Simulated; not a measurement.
Computed results, one entry a study.

```
Simulated STM of Ta(110)-(2x2)-La surface alloy
1.0
     5.73309    0.00000    0.00000
     1.91103    5.40521    0.00000
     0.00000    0.00000   24.91357
Ta La
15 1
Direct
  0.00000 0.00000 0.34118
  0.00000 0.50000 0.34118
  0.50000 0.00000 0.34118
  0.50000 0.50000 0.34118
  0.25000 0.25000 0.43513
  0.25000 0.75000 0.43513
  0.75000 0.25000 0.43513
  0.75000 0.75000 0.43513
  0.99922 0.99922 0.52768
  0.00279 0.49721 0.53160
  0.49721 0.00279 0.53160
  0.50078 0.50078 0.52768
  0.25000 0.25000 0.62148
  0.25000 0.75000 0.61509
  0.75000 0.25000 0.61509
  0.75000 0.75000 0.65939
# method: plane-wave DFT, PBE, built-in PAW; Tersoff-Hamann images (and 3 further levels or steps)
# program: unnamed code
# settings of one run: cutoff 420 eV, 12×12×1 k-mesh, Fermi-Dirac occupations, smearing width 0.05 eV, surface Ta(110)-(2x2)-La surface alloy, biases (-0.2, -0.7, -1.5, 0.2, 0.7, 1.5) V, heights (3.5) Å, PAW set soft 2
# cost: 6 runs, 12 min in all on 4 threads of Intel Xeon Platinum 8488C (Sapphire Rapids), shared host (the runs of this entry)
# notes: The program’s warnings: xc potential rough in thin density. The in-plane cell was held at the value typed in, not relaxed. Spin-orbit coupling is left out, which matters for the bands of elements this heavy.
# work function: 3.08 eV
# filled states, sample bias -0.2 V, setpoint the mean density at 3.5 Å: corrugation 0.29 Å, highest over Ta
# filled states, sample bias -0.7 V, setpoint the mean density at 3.5 Å: corrugation 0.34 Å, highest over Ta
# filled states, sample bias -1.5 V, setpoint the mean density at 3.5 Å: corrugation 0.37 Å, highest over Ta
# empty states, sample bias +0.2 V, setpoint the mean density at 3.5 Å: corrugation 0.23 Å, highest over Ta
# empty states, sample bias +0.7 V, setpoint the mean density at 3.5 Å: corrugation 0.40 Å, highest over Ta
# empty states, sample bias +1.5 V, setpoint the mean density at 3.5 Å: corrugation 0.11 Å, highest over Ta
```

[Logs are printed without paths, hosts, clocks, repeated set-up lines and the standing remarks that a program may print on its own settings, such as how far it seeks lower states.]

[Hosts, paths, dates, database ids (printed as entryN), source tags and the programs' standing remarks are cut or masked in the printed files.]
